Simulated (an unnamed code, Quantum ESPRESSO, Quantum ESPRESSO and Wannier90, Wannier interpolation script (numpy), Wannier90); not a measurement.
# 1T MoBr2 monolayer: intrinsic Hall effects

How large a transverse current does the Berry curvature of 1T MoBr2 monolayer drive, and how does it follow the filling?

Method: PBE, plane waves, spinors with spin–orbit coupling; Wannier interpolation, in Quantum ESPRESSO and Wannier90.

Report form: the programs' logs are mostly left out.

### 1. Set-up

The cell holds 3 atoms: 1 Mo and 2 Br. Its edges and angles: a = 3.759 Å, b = 3.759 Å, c = 16.160 Å, α = 90.0°, β = 90.0°, γ = 120.0°. own sheet built from covalent radii, 13 A of vacuum; start for a relaxation. Vacuum lies along c.

Coordinates:

```cif
data_structure
_symmetry_space_group_name_H-M 'P 1'
_symmetry_Int_Tables_number 1
_cell_length_a 3.7593
_cell_length_b 3.7593
_cell_length_c 16.1600
_cell_angle_alpha 90.000
_cell_angle_beta 90.000
_cell_angle_gamma 120.000
_cell_volume 197.78
loop_
_atom_site_label
_atom_site_type_symbol
_atom_site_fract_x
_atom_site_fract_y
_atom_site_fract_z
_atom_site_occupancy
Mo1 Mo 0.00000 0.00000 0.50000 1
Br2 Br 0.33333 0.66667 0.59783 1
Br3 Br 0.66667 0.33333 0.40217 1
```

 

### 2. Coarse relaxation

The built sheet is only a guess, so atoms and in-plane cell are relaxed first, cheaply: no spin–orbit coupling and a coarse mesh. The height of the cell is held.

Contents of input.yaml:

```yaml
crystal:
  lattice:
    - [3.75928, 0.0, 0.0]
    - [-1.87964, 3.255632, 0.0]
    - [0.0, 0.0, 16.16]
  atoms:
    - { symbol: Mo, position: [0.0, 0.0, 0.5], spin: 2.0 }
    - { symbol: Br, position: [0.33333333, 0.66666667, 0.59783434] }
    - { symbol: Br, position: [0.66666667, 0.33333333, 0.40216566] }
magnetization:
  spin_polarized: true
kpoints:
  mp_grid: { grid: [5, 5, 1] }
scf:
  occupations: { method: fermi_dirac, width: 0.05 }
  max_iter: 100
hamiltonian:
  xc: pbe
relax:
  adjacent_minimum: "off"
  f_tol: 0.05
  max_steps: 40
  cell: { fix: [c, alpha, beta] }
```

On the command line:

```
$ dft run input.yaml --threads 4 --pin off --max-ram 10240MiB --backend cpu --events-out ev --progress --plain --runs-dir out
```

Wall time 3.7 s (4 threads of Arm Neoverse V2, shared host); peak memory 0.46 GiB.

Relaxation path:

```csv
step,energy less that of the first step (eV),largest force component (eV/Å),pressure (GPa),volume (Å³)
1,0.0000,0.4419,-1.06,197.78
2,0.0117,0.6006,1.22,195.07
3,-0.0324,0.0435,-0.12,195.44
4,-0.0328,0.0058,0.00,194.88
5*,-0.0326,0.0058,0.01,194.88
```

Relaxation steps marked * repeat the geometry before them on a plane-wave basis chosen anew for their cell, so energy and pressure can jump there. Relaxation step 2 was tried and not accepted.

The run keeps the 12 symmetry operations that it works with, so distortions that break them were not tested.

```csv
cell as run,before,after,change
a (Å),3.759,3.732,-0.7 %
b (Å),3.759,3.732,-0.7 %
```

The atoms that moved most (Å, along periodic axes as changes of fractional coordinates times the final cell, across vacuum about the mean position):

```csv
atom,dx,dy,dz,length
Br2,0.000,0.000,-0.051,0.051
Br3,0.000,0.000,0.051,0.051
```

The relaxed structure:

```xyz
3
Lattice="3.7317 0.0000 0.0000 -1.8658 3.2317 0.0000 0.0000 0.0000 16.1600" Properties=species:S:1:pos:R:3
Mo    0.0000    0.0000    8.0800
Br    0.0000    2.1545    9.6096
Br    1.8658    1.0772    6.5504
```

### 3. Relaxation

A finer mesh and a tighter force limit finish the relaxation; a new start also renews the basis for the changed cell.

input.yaml, the sections that differ from step 2:

```yaml
crystal:
  lattice:
    - [3.7316626781, 0.0, 0.0]
    - [-1.8658313391, 3.2317146776, 0.0]
    - [0.0, 0.0, 16.16]
  atoms:
    - { symbol: Mo, position: [0.0, 0.0, 0.5], spin: 2.0 }
    - { symbol: Br, position: [0.3333333333, 0.6666666667, 0.5946522488] }
    - { symbol: Br, position: [0.6666666667, 0.3333333333, 0.4053477512] }
kpoints:
  mp_grid: { grid: [7, 7, 1] }
relax:
  adjacent_minimum: "off"
  f_tol: 0.01
  max_steps: 60
  cell: { fix: [c, alpha, beta] }
# magnetization, scf, hamiltonian: as in step 2
```

The job ended after 3.6 s (4 threads; peak memory 0.47 GiB).

The steps of the relaxation:

```csv
step,energy less that of the first step (eV),largest force component (eV/Å),pressure (GPa),volume (Å³)
1,0.0000,0.0259,-0.01,194.88
2,-0.0005,0.0223,-0.07,193.89
3,-0.0006,0.0059,-0.02,193.46
4*,-0.0006,0.0059,-0.02,193.46
```

Relaxation steps marked * repeat the geometry before them on a plane-wave basis chosen anew for their cell, so energy and pressure can jump there.

The run keeps the 12 symmetry operations that it works with, so distortions that break them were not tested.

```csv
cell as run,before,after,change
a (Å),3.732,3.718,-0.4 %
b (Å),3.732,3.718,-0.4 %
```

The atoms that moved most (Å, along periodic axes as changes of fractional coordinates times the final cell, across vacuum about the mean position):

```csv
atom,dx,dy,dz,length
Br2,0.000,0.000,0.013,0.013
Br3,0.000,0.000,-0.013,0.013
```

The relaxed structure:

```
Mo Br
1.0
     3.71797    0.00000    0.00000
    -1.85898    3.21985    0.00000
     0.00000    0.00000   16.16000
Mo Br
1 2
Direct
  0.00000 0.00000 0.50000
  0.33333 0.66667 0.59547
  0.66667 0.33333 0.40453
```

The relaxations use PAW potentials, the runs below norm-conserving ones.

### 4. Self-consistent run

Anomalous and spin Hall currents need spin–orbit coupling here, so the states are spinors from the start. The run fixes the density and the energy scale for the windows of the Wannier step. With the coupling on, the direction of the moments lowers the symmetry and decides which components may be finite.

Starting order: parallel moments, majority spin along (0.00, 0.00, 1.00).

Contents of scf.in:

```
&control
  calculation = 'scf', prefix = 'w', outdir = './tmp', pseudo_dir = './pseudo'
/
&system
  ibrav = 0, nat = 3, ntyp = 2
  ecutwfc = 68
  occupations = 'smearing', smearing = 'fd', degauss = 0.003675
  nbnd = 39
  noncolin = .true., lspinorb = .true.
  starting_magnetization(1) = 0.214, angle1(1) = 0.0000, angle2(1) = 0.0000
/
&electrons
  conv_thr = 1e-09, mixing_beta = 0.4, mixing_mode = 'plain', electron_maxstep = 100
/
CELL_PARAMETERS angstrom
 3.71796787 0.00000000 0.00000000
 -1.85898393 3.21985462 -0.00000000
 0.00000000 -0.00000000 16.16000000
ATOMIC_SPECIES
 Mo 1.0 Mo.upf
 Br 1.0 Br.upf
ATOMIC_POSITIONS crystal
 Mo -0.00000000 -0.00000000 0.50000000
 Br 0.33333333 0.66666667 0.59546719
 Br 0.66666667 0.33333333 0.40453281
K_POINTS automatic
 7 7 1 0 0 0
```

On the command line:

```
$ OMP_NUM_THREADS=1 mpirun -n 4 pw.x -nk 4 -in scf.in > scf.out
```

Numbers from this step:

| Item | Value |
| --- | --- |
| Fermi energy | 1.267 eV |
| magnetization | 0, 0, 1.99 μB |
| absolute magnetization | 2.04 μB |

Spin moment in the sphere by atom:

```csv
atom,x (μB),y (μB),z (μB),size
Mo1,0.00,0.00,1.54,1.54
Br2,0.00,0.00,0.02,0.02
Br3,0.00,0.00,0.02,0.02
```

The run ends ferromagnetic, in the typed pattern.

### 5. Reference path

A path that lies mostly off the mesh serves as the test of the interpolation.

Contents of bands.in:

```
&control
  calculation = 'bands', prefix = 'w', outdir = './tmp', pseudo_dir = './pseudo', verbosity = 'low'
/
&system
  ibrav = 0, nat = 3, ntyp = 2
  ecutwfc = 68
  occupations = 'smearing', smearing = 'fd', degauss = 0.003675
  nbnd = 39
  noncolin = .true., lspinorb = .true.
  starting_magnetization(1) = 0.214, angle1(1) = 0.0000, angle2(1) = 0.0000
/
&electrons
  conv_thr = 1e-09, mixing_beta = 0.4, mixing_mode = 'plain', electron_maxstep = 100, diago_full_acc = .true.
/
CELL_PARAMETERS angstrom
 3.71796787 0.00000000 0.00000000
 -1.85898393 3.21985462 -0.00000000
 0.00000000 -0.00000000 16.16000000
ATOMIC_SPECIES
 Mo 1.0 Mo.upf
 Br 1.0 Br.upf
ATOMIC_POSITIONS crystal
 Mo -0.00000000 -0.00000000 0.50000000
 Br 0.33333333 0.66666667 0.59546719
 Br 0.66666667 0.33333333 0.40453281
K_POINTS crystal_b
4
 0.00000000 0.00000000 0.00000000 10
 0.50000000 -0.00000000 0.00000000 10
 0.33333333 0.33333333 0.00000000 10
 0.00000000 0.00000000 0.00000000 10
```

On the command line:

```
$ OMP_NUM_THREADS=1 mpirun -n 4 pw.x -nk 4 -in bands.in > bands.out
```

### 6. States on the Wannier mesh

This interface needs every point of a uniform mesh, without symmetry, and many empty states for the outer window.

Contents of nscf.in:

```
&control
  calculation = 'nscf', prefix = 'w', outdir = './tmp', pseudo_dir = './pseudo', verbosity = 'low'
/
&system
  ibrav = 0, nat = 3, ntyp = 2
  ecutwfc = 68
  occupations = 'smearing', smearing = 'fd', degauss = 0.003675
  nbnd = 102
  noncolin = .true., lspinorb = .true.
  starting_magnetization(1) = 0.214, angle1(1) = 0.0000, angle2(1) = 0.0000
  nosym = .true., noinv = .true.
/
&electrons
  conv_thr = 1e-09, mixing_beta = 0.4, mixing_mode = 'plain', electron_maxstep = 100, diago_full_acc = .true.
/
CELL_PARAMETERS angstrom
 3.71796787 0.00000000 0.00000000
 -1.85898393 3.21985462 -0.00000000
 0.00000000 -0.00000000 16.16000000
ATOMIC_SPECIES
 Mo 1.0 Mo.upf
 Br 1.0 Br.upf
ATOMIC_POSITIONS crystal
 Mo -0.00000000 -0.00000000 0.50000000
 Br 0.33333333 0.66666667 0.59546719
 Br 0.66666667 0.33333333 0.40453281
K_POINTS crystal
16
 0.0000000000 0.0000000000 0.0000000000 0.06250000
 0.0000000000 0.2500000000 0.0000000000 0.06250000
 0.0000000000 0.5000000000 0.0000000000 0.06250000
 ... (the rest of the uniform mesh)
```

On the command line:

```
$ OMP_NUM_THREADS=1 mpirun -n 4 pw.x -nk 4 -in nscf.in > nscf.out
```

### 7. The interface to Wannier90

Overlaps between neighbouring points give spreads and the position operator; the spin matrices serve the spin current.

Contents of pw2wan.in:

```
&inputpp
  outdir = './tmp', prefix = 'w', seedname = 'w'
  write_mmn = .true., write_amn = .true., write_spn = .true., spn_formatted = .true.
/
```

On the command line:

```
$ OMP_NUM_THREADS=1 mpirun -n 4 pw2wannier90.x -in pw2wan.in > pw2wannier90.out
```

### 8. Wannier90

The subspace is chosen for smoothness across the zone with the frozen states kept; with no localisation steps the functions are the projections of the trial orbitals on that subspace.

Contents of w.win:

```
num_wann = 28
num_bands = 94
exclude_bands = 1-8
dis_win_max = 18.63
dis_froz_max = 3.41
dis_num_iter = 100
dis_conv_tol = 1e-7
dis_mix_ratio = 0.8
num_iter = 0
conv_tol = 1e-6
conv_window = 4
num_print_cycles = 50
guiding_centres = true
spinors = true
spn_formatted = true
write_u_matrices = true
begin projections
f=-0.000000,-0.000000,0.500000:s;d
f=0.333333,0.666667,0.595467:s;p
f=0.666667,0.333333,0.404533:s;p
end projections
begin unit_cell_cart
ang
 3.71796787 0.00000000 0.00000000
 -1.85898393 3.21985462 -0.00000000
 0.00000000 -0.00000000 16.16000000
end unit_cell_cart
begin atoms_frac
Mo -0.00000000 -0.00000000 0.50000000
Br 0.33333333 0.66666667 0.59546719
Br 0.66666667 0.33333333 0.40453281
end atoms_frac
mp_grid = 4 4 1
begin kpoints
 0.0000000000 0.0000000000 0.0000000000
 0.0000000000 0.2500000000 0.0000000000
 0.0000000000 0.5000000000 0.0000000000
 ... (the rest of the uniform mesh)
end kpoints
```

On the command line:

```
$ OMP_NUM_THREADS=1 mpirun -n 4 wannier90.x w > wannier90.out
```

Numbers from this step:

```
gauge-invariant spread : 34.43 Å²
diagonal spread        : 0.01901 Å²
off-diagonal spread    : 8.647 Å²
total spread           : 43.09 Å²
```

### 9. Check of the interpolation

Before any sum the model is held against the path.

Contents of w.win:

```
(the same file with)
geninterp = true
```

On the command line:

```
$ OMP_NUM_THREADS=1 postw90.x w > geninterp.out
```

Wannier model against the run's bands. The electronic bands at the labelled points (eV, zero at the Fermi level; # counts the bands kept):

```csv
point,#11,#12,#13,#14,#15,#16,#17,#18
Γ,-1.58,-1.57,-1.28,-0.28,-0.27,0.05,1.02,1.15
halfway,-1.83,-0.88,-0.71,-0.58,0.55,0.68,0.74,1.10
M,-2.16,-1.03,-0.57,-0.32,1.08,1.31,1.40,1.82
halfway,-1.60,-0.62,-0.51,-0.38,0.95,1.08,1.16,1.69
K,-1.08,-0.78,-0.65,0.53,0.60,0.73,1.27,1.30
halfway,-1.43,-1.19,-0.48,-0.07,-0.01,0.83,1.01,1.12
Γ,-1.58,-1.57,-1.28,-0.28,-0.27,0.05,1.02,1.15
```

The same for DFT:

```csv
point,#11,#12,#13,#14,#15,#16,#17,#18
Γ,-1.58,-1.57,-1.28,-0.28,-0.27,0.05,1.02,1.15
M,-2.16,-1.03,-0.57,-0.32,1.08,1.31,1.40,1.82
K,-1.08,-0.77,-0.63,0.50,0.61,0.73,1.26,1.27
Γ,-1.58,-1.57,-1.28,-0.28,-0.27,0.05,1.02,1.15
```

This step gave:

```yaml
miss_along_the_path_near_the_fermi_energy_r_m_s: 0.0174 eV
miss_along_the_path_near_the_fermi_energy_largest: 0.0765 eV
```

### 10. Hall conductivity by postw90

postw90 sums the same curvature point by point at zero temperature, here on a coarse mesh as a check of size and sign.

Contents of w.win:

```
(the same file with)
berry = true
berry_task = ahc
berry_kmesh = 48 48 1
berry_curv_adpt_kmesh = 5
berry_curv_adpt_kmesh_thresh = 100
fermi_energy_min = 0.2672
fermi_energy_max = 2.2672
fermi_energy_step = 0.1
```

On the command line:

```
$ OMP_NUM_THREADS=1 mpirun -n 4 postw90.x w > ahc.out
```

T = 0 K, mesh [48, 48, 1]. The anomalous Hall conductivity, xy by shift of the Fermi energy, zero at the Fermi energy typed for the model:

```csv
shift of the Fermi energy (eV),"anomalous Hall conductivity, xy (e²/h)"
-1.000,-0.034
-0.900,0.041
-0.800,0.234
-0.700,0.431
-0.600,0.821
-0.500,0.394
-0.400,-0.025
-0.300,0.005
-0.200,0.044
-0.100,0.813
0.000,0.327
0.100,0.074
0.200,-0.108
0.300,-0.187
0.400,-0.254
0.500,-0.178
0.600,-0.232
0.700,-0.571
0.800,-0.539
0.900,1.11
1.000,-0.948
```

The scan is centred on the Fermi energy typed for the model. At zero temperature and on this coarse mesh it is a rough check: at zero shift it gives 0.327 against 0.301 from the script's dense sum.

### 11. Sums over the zone

The Berry curvature peaks sharply where spin–orbit coupling splits states near the Fermi energy, so the sum is repeated on finer meshes, and a temperature smooths the occupation step.

A script takes Wannier90's subspace and gauge as they are, with no iterations of its own, and reads the exact spin matrices. Pairs of states closer than 0.02 eV are damped in the spin and orbital sums (the key broadening serves the optics alone). Meshes are rounded to multiples of the Wannier mesh, and the results are averaged over the point group, which imposes its zeros and equalities. The cell holds 16.2 Å along the normal, vacuum included. Logs give S/cm of that cell; tables and results give the sheet's conductance, and components with a current or field along the normal have no meaning. The axis is that of the majority spin, which the programs print as a positive magnetization.

Contents of berry.in:

```
seed = w
model = wannier90
reduce_mesh = true
fermi_energy = 1.26721
temperature = 100
threads = 4
electrons = 20
moments = -0.000 -0.000 1.537  0.000 -0.000 0.016  0.000 -0.000 0.016
meshes = 52 52 1  108 108 1  164 164 1
outer_window = -16.41 18.63
frozen_window = -16.41 3.41
broadening = 0.05
plane = -0.5 -0.5 -0.0  1 0 0  0 1 0
plane_points = 61
node_window = 0.2
node_mesh = 14
```

On the command line:

```
$ python berry.py berry.in
```

Run time: 5 s. Hardware: 4 threads; peak memory 0.14 GiB; 12 s of CPU time.

The model follows the run's bands within 1.5 eV of the Fermi energy to 17 meV r.m.s. and 76 meV at worst, inside the 50 and 400 meV that were set as limits.

On the meshes from coarse to fine the Hall conductance at 100 K reads 0.298, 0.305 and 0.301 e²/h. The last step changes it by about 1 %, so at the Fermi energy the sum has settled for this model.

On the meshes from coarse to fine the spin Hall component z:xy at 100 K reads 0.122, 0.125 and 0.123 (hbar/e) e²/h. The value is small, and the last step changes it by about 0.002.

T = 100 K, mesh [164, 164, 1]. The anomalous Hall conductivity, xy by shift of the Fermi energy, zero at the neutral filling:

```csv
shift of the Fermi energy (eV),"anomalous Hall conductivity, xy (e²/h)"
-1.50,-0.698
-1.40,-0.245
-1.30,0.061
-1.20,0.068
-1.10,-0.017
-1.00,-0.017
-0.90,0.049
-0.80,0.522
-0.65,0.653
-0.55,0.896
-0.45,-0.049
-0.35,-0.014
-0.25,-0.18
-0.15,0.609
-0.05,0.69
0.00,0.3
0.05,0.12
0.15,-0.052
0.25,-0.143
0.35,-0.216
0.45,-0.23
0.55,0.024
0.65,-0.646
0.80,-0.839
0.90,0.181
1.00,-0.51
1.10,-1.40
1.20,-0.095
1.30,0.145
1.40,0.304
1.50,0.458
```

Bands and moments of 0 K. The anomalous Nernst conductivity, xy by T:

```csv
T (K),"anomalous Nernst conductivity, xy (nA/K)"
50,0.234
100,0.48
150,0.761
200,1.05
300,1.51
400,1.71
500,1.71
```

(Continued in part 2 of 2.)

[Logs and program files are shortened in this print: banners, set-up blocks, solver, clock and traceback lines can be left out without a mark of their own.]

[Logs are printed without paths, hosts, clocks, repeated set-up lines and the standing remarks that a program may print on its own settings, such as how far it seeks lower states.]

[Hosts, paths, dates, database ids (printed as entryN), source tags and the programs' standing remarks are cut or masked in the printed files.]

[Where a cell is said to come from a database of computed structures, the database is the Materials Project.]

[Lattice constants of own cells that a recipe calls measured were typed without a cited source.]

[This study's Quantum ESPRESSO runs used version 7.5.]
